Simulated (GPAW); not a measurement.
Records of electronic-structure calculations.

```xyz
3
Lattice="4.084 0.000 0.000 -2.042 3.537 0.000 0.000 0.000 17.446" Properties=species:S:1:pos:R:3 subject="1T-SbSI monolayer: simulated STM images" method="GPAW, PAW setups; slab in vacuum (and 1 further level or step)" program="GPAW 26.7.0" settings_of_one_run="mode pw, cutoff 400 eV, PBE, k mesh (9, 9), fermi-dirac smearing, smearing width 0.05 eV, nbands 160, dipole on, probe 4.8 Å, height 3 Å, vac 7 Å, STM (-2, -1, 1.5) V" cost="3 runs, 6.3 min in all on 1 thread of INTEL XEON PLATINUM 8581C at 2.10GHz (Emerald Rapids), shared host (the runs of this entry)" notes="The levels nearest the Fermi level on the mesh lie 1.57 eV apart, so the slab is gapped there: the smearing puts the Fermi level inside the gap, and from either face the ionisation energy is the work function plus 0.83 eV. Both are Kohn-Sham levels on the mesh, and semilocal gaps are too small, so the affinity tends to come out too large and the ionisation energy too small. The images are of Tersoff-Hamann type: an s-wave tip, no tip-sample forces, heights closer than in a microscope. The relaxation of atoms and cell ran in a fully periodic cell without the dipole layer, so the atoms of this polar layer felt a small spurious field. The layer’s cell and atoms come from the relaxation; spin-orbit coupling and temperature are left out." work_function_upper_and_lower_face_fermi_level_placed_in_the_gap_by_the_smearing="5.297 and 4.887 eV" ionisation_energy_from_the_upper_face_highest_filled_level_on_the_mesh="6.13 eV" electron_affinity_from_the_upper_face_lowest_empty_kohn_sham_level_on_the_mesh="4.56 eV" dipole_along_the_normal="-0.0328 e Å" corrugation_at_minus_2_v="0.541 Å" corrugation_at_minus_1_v="0.855 Å" corrugation_at_1p5_v="0.194 Å"
I     2.042    1.179    7.000
Sb    0.000    0.000    9.139
S     0.000    2.358   10.446
```

[Logs are printed without paths, hosts, clocks, repeated set-up lines and the standing remarks that a program may print on its own settings, such as how far it seeks lower states.]

[Hosts, paths, dates, database ids (printed as entryN), source tags and the programs' standing remarks are cut or masked in the printed files.]
